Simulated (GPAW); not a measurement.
**C K ELNES/XANES of rock-salt (TiC)₁₋ₓ(ZrC)ₓ at x = 0.25 from DFT**

What does the C K edge look like in rock-salt (TiC)₁₋ₓ(ZrC)ₓ at x = 0.25?

Main program and level: GPAW 26.7.0; X-ray absorption from dipole matrix elements to empty bands, plane-wave PAW PBE.

### Step 1. Starting point

The cell holds 16 atoms: 6 Ti, 8 C and 2 Zr. Cell: a = 6.252 Å, b = 6.252 Å, c = 6.252 Å, α = 60.0°, β = 60.0°, γ = 60.0°. 16-atom rock-salt cell, 2 of 8 Ti sites taken by Zr at random, lattice constants typed for the ends and interpolated (Vegard).

### Step 2. Relaxation

Bond lengths around the absorber set the edge shape, so the atoms are relaxed before any spectrum.

File relax.py:

```python
import numpy as np
from ase import Atoms
from ase.parallel import parprint, paropen
from gpaw import GPAW, PW, FermiDirac, Mixer, MixerDif, setup_paths
from ase.optimize import BFGS

atoms = Atoms('TiCTiCTiCTiCZrCZrCTiCTiC',
    cell=[[0, 4.421, 4.421],
     [4.421, 0, 4.421],
     [4.421, 4.421, 0]],
    scaled_positions=[[0.001115, 0.002661, 0.00165],
     [0.751949, 0.24779, 0.246156],
     [0.00033, 0.003996, 0.499147],
     [0.749933, 0.250275, 0.74962],
     [0.000124, 0.497013, 0.998483],
     [0.750699, 0.751417, 0.25115],
     [0.996984, 0.500862, 0.502339],
     [0.748197, 0.748494, 0.749254],
     [0.500758, 0.999649, 0.998059],
     [0.248344, 0.249332, 0.24746],
     [0.49881, 0.998133, 0.497897],
     [0.25204, 0.248645, 0.749799],
     [0.50074, 0.499078, 0.999807],
     [0.248535, 0.74911, 0.248322],
     [0.500981, 0.503547, 0.498542],
     [0.249307, 0.750468, 0.747669]],
    pbc=True)
atoms.calc = GPAW(legacy_gpaw=True, mode=PW(500, force_complex_dtype=True), xc='PBE', setups={},
    kpts={'size': (4, 4, 4), 'gamma': True}, occupations=FermiDirac(0.08),
    charge=0, mixer=Mixer(0.1, 5, 50), maxiter=150,
    convergence={'density': 0.0001, 'eigenstates': 1e-6}, txt='relax.txt')
steps = []
opt = BFGS(atoms, logfile='-')
opt.attach(lambda: steps.append([atoms.get_potential_energy(), float(np.linalg.norm(atoms.get_forces(), axis=1).max())]))
done = opt.run(fmax=0.05, steps=30)
out = dict(done=bool(done), steps=steps, frac=atoms.get_scaled_positions().tolist())
import json
with paropen('out.json', 'w') as f:
    json.dump(out, f)
```

Run with:

```sh
$ OMP_NUM_THREADS=1 mpirun -n 4 gpaw python relax.py
```

Numbers of over 12 decimals in the logs are rounded to 6 here.

The log of the run:

```text
Input parameters:
  convergence: {density: 0.0001,
                eigenstates: 1e-06}
  kpts: {gamma: True,
         size: (4, 4, 4)}
  maxiter: 150
  mixer: {backend: pulay,
          beta: 0.1,
          method: separate,
          nmaxold: 5,
          weight: 50}
  mode: {ecut: 500.0,
         force_complex_dtype: True,
         name: pw}
  occupations: {fixmagmom: False,
                name: fermi-dirac,
[...]
Forces in eV/Ang:
[...]
14 Ti   -0.00176    0.00532    0.00157
 15 C     0.00851    0.01522    0.01516
Step     Time          Energy          fmax
BFGS:    0 03:05:31     -140.505254        1.805580
BFGS:    1 03:06:41     -140.722569        1.186921
BFGS:    2 03:08:08     -140.890215        0.148086
BFGS:    3 03:08:46     -140.892332        0.097218
BFGS:    4 03:09:24     -140.893900        0.075137
BFGS:    5 03:10:02     -140.894900        0.039084
[key lines of the parts left out:]
Converged after 6 iterations.
Dipole moment: (0.438798, 0.465023, 0.023543) |e|*Ang
Free energy:   -140.894900
Fermi level: 10.30417
```

Elapsed: 7.7 min, on 4 MPI ranks of Arm Neoverse V2, shared host; peak memory 0.43 GiB.

In 5 steps the energy fell by 389 meV (energies extrapolated to zero smearing) and the largest force to 0.039 eV/Å. Atom 12 (C; the text counts from 1, the script from 0) is among those that moved most, by 0.08 Å.

### Step 3. The field without a hole

The ground state comes first: it tells whether the system has a gap, which decides how the excited electron is treated.

File scf.py:

```python
import numpy as np
from ase import Atoms
from ase.parallel import parprint, paropen
from gpaw import GPAW, PW, FermiDirac, Mixer, MixerDif, setup_paths
from gpaw.test import gen
setup_paths.insert(0, '.')
gen('C', name='nch1s', xcname='PBE', corehole=(1, 0, 0), write_xml=True)
from gpaw.mpi import world
world.barrier()

atoms = Atoms('TiCTiCTiCTiCZrCZrCTiCTiC',
    cell=[[0, 4.421, 4.421],
     [4.421, 0, 4.421],
     [4.421, 4.421, 0]],
    scaled_positions=[[0.9999594, 0.999706, 0.9994698],
     [0.7554458, 0.255498, 0.2434858],
     [0.9999933, 0.0003732, 0.4988168],
     [0.7554038, 0.2556138, 0.7435779],
     [0.0000907, 0.4999234, 0.9989224],
     [0.7612673, 0.7389045, 0.2491806],
     [0.9997417, 0.5001526, 0.4991129],
     [0.7608391, 0.7386235, 0.7492542],
     [0.5001892, 0.9998233, 0.9992234],
     [0.238501, 0.2609842, 0.2493004],
     [0.4998234, 0.0001236, 0.4991232],
     [0.2389215, 0.2614317, 0.7491447],
     [0.4998153, 0.4999596, 0.9988244],
     [0.2446228, 0.7446383, 0.2545005],
     [0.4997495, 0.5000865, 0.4991493],
     [0.2444855, 0.7446373, 0.7542786]],
    pbc=True)
atoms.calc = calc = GPAW(legacy_gpaw=True, mode=PW(500, force_complex_dtype=True), xc='PBE', setups={5: 'nch1s'},
    kpts={'size': (4, 4, 4), 'gamma': True}, occupations=FermiDirac(0.05),
    charge=0, mixer=Mixer(0.1, 5, 50), maxiter=150,
    convergence={'density': 0.0001, 'eigenstates': 1e-6}, txt='scf.txt')
energy = atoms.get_potential_energy() + calc.get_reference_energy()
ef = calc.get_fermi_level()
out = dict(energy=energy, fermi=ef, forces=atoms.get_forces().tolist())
parprint(f'all-electron energy {energy:.4f} eV, Fermi level {ef:.4f} eV')
ev = np.array([[calc.get_eigenvalues(k, s) for k in range(len(calc.get_ibz_k_points()))] for s in range(calc.get_number_of_spins())])
out['homo'], out['lumo'], out['counts'] = ev[ev < ef].max(), ev[ev > ef].min(), sorted(set((ev < ef).sum((0, 2)).tolist()))
out['filled'] = (ev[:, 0] < ef).sum(1).tolist()
import json
with paropen('out.json', 'w') as f:
    json.dump(out, f)
```

Run with:

```sh
$ OMP_NUM_THREADS=1 mpirun -n 4 gpaw python scf.py
```

The log of the run:

```text
Input parameters:
  convergence: {density: 0.0001,
                eigenstates: 1e-06}
  kpts: {gamma: True,
         size: (4, 4, 4)}
  maxiter: 150
  mixer: {backend: pulay,
          beta: 0.1,
          method: separate,
          nmaxold: 5,
          weight: 50}
  mode: {ecut: 500.0,
         force_complex_dtype: True,
         name: pw}
  occupations: {fixmagmom: False,
                name: fermi-dirac,
                width: 0.05}
  setups: {5: nch1s}
  xc: PBE

Initialize ...

[... PAW data sets ...]

Reference energy: -343352.253157  # eV

Spin-paired calculation

[... convergence settings ...]
Symmetries present (total): 1
  [... symmetry matrices ...]

64 k-points: 4 x 4 x 4 Monkhorst-Pack grid + [1/8,1/8,1/8]
36 k-points in the irreducible part of the Brillouin zone
       k-points in crystal coordinates                weights
   0:     0.00000000    0.00000000    0.00000000          1/64
   1:     0.00000000    0.00000000    0.25000000          2/64
   2:     0.00000000    0.00000000    0.50000000          1/64
   3:     0.00000000    0.25000000   -0.25000000          2/64
   4:     0.00000000    0.25000000    0.00000000          2/64
   5:     0.00000000    0.25000000    0.25000000          2/64
   6:     0.00000000    0.25000000    0.50000000          2/64
   7:     0.00000000    0.50000000    0.00000000          1/64
   8:     0.00000000    0.50000000    0.25000000          2/64
   9:     0.00000000    0.50000000    0.50000000          1/64
          ...
  35:     0.50000000    0.50000000    0.50000000          1/64

Wave functions: Plane wave expansion
  Cutoff energy: 500.000 eV
  Number of coefficients (min, max): 4360, 4398
  Pulay-stress correction: 0.000000 eV/Ang^3 (de/decut=0.000000)
  Using FFTW library
  Wavefunction extrapolation:
    Improved wavefunction reuse through dual PAW basis

Occupation numbers: Fermi-Dirac:
  width: 0.0500  # eV

Eigensolver
   Davidson(niter=2)

Densities:
  Coarse grid: 35*35*35 grid
  Fine grid: 70*70*70 grid
  Total Charge: 0.000000

Density mixing:
  Method: separate
  Backend: pulay
  Linear mixing parameter: 0.1
  old densities: 5
  Width of damping distribution: 1.1
  Damping of long wavelength oscillations: 50

[... Hamiltonian set-up ...]
Number of atoms: 16
Number of atomic orbitals: 136
Number of bands in calculation: 81
Number of valence electrons: 128
Bands to converge: occupied

... initialized

Initializing position-dependent things.

Density initialized from atomic densities
Creating initial wave functions:
  81 bands from LCAO basis set

                            Ti

                Ti   C    Zr
              C

          Ti    C    Ti
         C    Ti   C

             C
         Zr   C    Ti
       C

Atomic positions and initial magnetic moments

Positions:
   0 Ti     8.838356    8.839476    8.840521    ( 0.0000,  0.0000,  0.0000)
   1 C      2.206007    4.416277    4.469383    ( 0.0000,  0.0000,  0.0000)
   2 Ti     2.206919    6.626239    4.422620    ( 0.0000,  0.0000,  0.0000)
   3 C      4.417427    6.626998    4.469709    ( 0.0000,  0.0000,  0.0000)
   4 Ti     6.626397    4.416637    2.210562    ( 0.0000,  0.0000,  0.0000)
   5 C      4.368324    4.467190    6.632260    ( 0.0000,  0.0000,  0.0000)
   6 Ti     4.417753    6.626436    6.631033    ( 0.0000,  0.0000,  0.0000)
[...]
13 C      4.417193    2.206624    4.373523    ( 0.0000,  0.0000,  0.0000)
  14 Ti     4.417621    4.416132    4.420275    ( 0.0000,  0.0000,  0.0000)
  15 C      6.626707    4.415536    4.372912    ( 0.0000,  0.0000,  0.0000)

Unit cell:
           periodic     x           y           z      points  spacing
  1. axis:    yes    0.000000    4.421000    4.421000    35     0.1459
  2. axis:    yes    4.421000    0.000000    4.421000    35     0.1459
  3. axis:    yes    4.421000    4.421000    0.000000    35     0.1459

  Lengths:   6.252238   6.252238   6.252238
  Angles:   60.000000  60.000000  60.000000

Effective grid spacing dv^(1/3) = 0.1591

iter:   1  -158.349396
iter:   2  -146.504389   -0.34  -0.88
iter:   3  -140.248138   +0.43  -1.03
iter:   4  -140.867722   -0.33  -1.59
iter:   5  -141.408721   -0.70  -1.57
iter:   6  -141.146776   -1.04  -1.55
iter:   7  -141.386988   -1.59  -1.94
iter:   8  -141.108512   -1.54  -1.83
iter:   9  -140.977188   -2.50  -1.95
iter:  10  -140.867224   -1.53  -2.07
iter:  11  -140.874698   -1.81  -2.47
iter:  12  -140.871008c  -2.87  -2.78
iter:  13  -140.869998c  -3.70  -2.95
iter:  14  -140.870424c  -4.24  -3.08
iter:  15  -140.870127c  -4.13  -3.37
iter:  16  -140.870138c  -4.58  -3.66
iter:  17  -140.870086c  -5.22  -3.80
iter:  18  -140.870061c  -5.39  -4.04c
iter:  19  -140.870112c  -5.09  -4.13c
iter:  20  -140.870062c  -5.15  -3.96
iter:  21  -140.870063c  -6.78c -4.32c

Converged after 21 iterations.

Dipole moment: (0.438645, 0.464946, 0.023391) |e|*Ang

Energy contributions relative to reference atoms: (reference = -343352.253157)

Kinetic:       +134.318821
Potential:     -143.398651
External:        +0.000000
XC:            -132.716220
Entropy (-ST):   -0.019590
Local:           +0.935783
SIC:             +0.000000
--------------------------
Free energy:   -140.879858
Extrapolated:  -140.870063

Showing only first 2 kpts
 Kpt  Band  Eigenvalues  Occupancy
  0    62     10.35849    0.46794
  0    63     10.55618    0.01165
  0    64     11.08737    0.00000
  0    65     11.08934    0.00000

  1    62     10.03890    1.98909
  1    63     10.04221    1.98835
  1    64     10.70898    0.00055
  1    65     10.72497    0.00040

Fermi level: 10.29919

No gap
No difference between direct/indirect transitions

Forces in eV/Ang:
  0 Ti   -0.00132   -0.01557    0.02176
  1 C     0.00287    0.00260   -0.02579
  2 Ti    0.00291    0.00594   -0.02203
  3 C    -0.00432    0.00268   -0.02944
  4 Ti    0.01082   -0.00785   -0.00845
  5 C     0.01335   -0.03191   -0.00244
  6 Ti   -0.00240    0.01645    0.00363
[...]
13 C    -0.00283   -0.00933    0.00383
 14 Ti   -0.00894    0.00155    0.00171
 15 C     0.01105    0.01204    0.01285
Scalar-relativistic atomic PBE calculation for C (Carbon, Z=6)
Core hole in 1s state (1s occupation: 2.0)
300 radial gridpoints.
|------------------------------------------------|
|------------------------------------------------|
[... the atom generator's iteration count ...]

Energy contributions:
-------------------------
Kinetic:      +37.662629
XC:            -5.078007
Potential:    -70.349262
-------------------------
Total:        -37.764640

state      eigenvalue         ekin         rmax
-----------------------------------------------
1s^2.0 :   -10.046298    15.958807        0.174
2s^2.0 :    -0.505334     1.651367        1.213
2p^2.0 :    -0.194204     1.221141        1.203
-----------------------------------------------
(units: Bohr and Hartree)

Generating PAW setup
Kinetic energy of the core from tauc = 31.932223
Cutoffs:
rc(s)=1.200
rc(p)=1.200
rc(d)=1.200
rc(vbar)=1.080
rc(comp)=1.200
rc(nct)=1.200

Kinetic energy of the core states: 31.917614
Charge: 0.0
Core electrons: 2.0
Valence electrons: 4.0
Pseudo-core charge: 0.031265
Shape function alpha=6.944
Pseudo-electron charge 4.035260
state    eigenvalue         norm
--------------------------------
2s(2) :    -0.505334     1.046026
*s    :     0.494666
2p(2) :    -0.194204     0.955972
*p    :     0.805796
*d    :     0.000000
--------------------------------

Diagonalizing with gridspacing h=0.050

state   all-electron     PAW
-------------------------------
2s:      -0.505334    -0.505970
2p:      -0.194204    -0.194948
*d:                    0.044948
*f:                    0.074429
-------------------------------
all-electron energy -343493.1232 eV, Fermi level 10.2992 eV
```

Run time: 2.5 min. Hardware: 4 MPI ranks; peak memory 0.43 GiB; 9.9 min of CPU time.

The mesh shows no gap, so the system is treated as a metal and the core electron is put at the Fermi level (neutral cell).

### Step 4. Cell without a hole, the energy reference

The photon energy needs a difference of total energies, so the cell and mesh of the coming hole run are first run without a hole.

Changes to scf.py since step 3:

```diff
@@ -32,3 +32,3 @@
 atoms.calc = calc = GPAW(legacy_gpaw=True, mode=PW(500, force_complex_dtype=True), xc='PBE', setups={5: 'nch1s'},
-    kpts={'size': (4, 4, 4), 'gamma': True}, occupations=FermiDirac(0.05),
+    kpts={'size': (4, 4, 4), 'gamma': True}, occupations=FermiDirac(0.1),
     charge=0, mixer=Mixer(0.1, 5, 50), maxiter=150,
```

The log of the run:

```text
Input parameters:
  convergence: {density: 0.0001,
                eigenstates: 1e-06}
  kpts: {gamma: True,
         size: (4, 4, 4)}
  maxiter: 150
  mixer: {backend: pulay,
          beta: 0.1,
          method: separate,
          nmaxold: 5,
          weight: 50}
  mode: {ecut: 500.0,
         force_complex_dtype: True,
         name: pw}
  occupations: {fixmagmom: False,
                name: fermi-dirac,
[...]
2s(2) :    -0.505334     1.046026
*s    :     0.494666
2p(2) :    -0.194204     0.955972
*p    :     0.805796
*d    :     0.000000
--------------------------------

Diagonalizing with gridspacing h=0.050

state   all-electron     PAW
-------------------------------
2s:      -0.505334    -0.505970
2p:      -0.194204    -0.194948
*d:                    0.044948
*f:                    0.074429
-------------------------------
all-electron energy -343493.1218 eV, Fermi level 10.3115 eV
[key lines of the parts left out:]
Converged after 21 iterations.
Dipole moment: (0.438588, 0.464897, 0.023382) |e|*Ang
Free energy:   -140.909101
Fermi level: 10.31151
```

It took 2.5 min on 4 MPI ranks; peak memory 0.43 GiB; 10 min of CPU time.

Reference energy: -343493.122 eV with the cores included.

(Continued in part 2 of 3.)

[Banner, clock and machine lines of the logs are left out without a mark of their own.]

[Logs are printed without paths, hosts, clocks, repeated set-up lines and the standing remarks that a program may print on its own settings, such as how far it seeks lower states.]

[Hosts, paths, dates, database ids (printed as entryN), source tags and the programs' standing remarks are cut or masked in the printed files.]

[Lists of maxima count a maximum above −3 eV only where it reaches 4 % of the highest in the window and stands out from its surroundings by 2 % of it (1.5 % where it reaches 55 %); shoulders and weaker maxima are passed over, and of the rest the first, up to two pre-edge ones and the few strongest are named.]
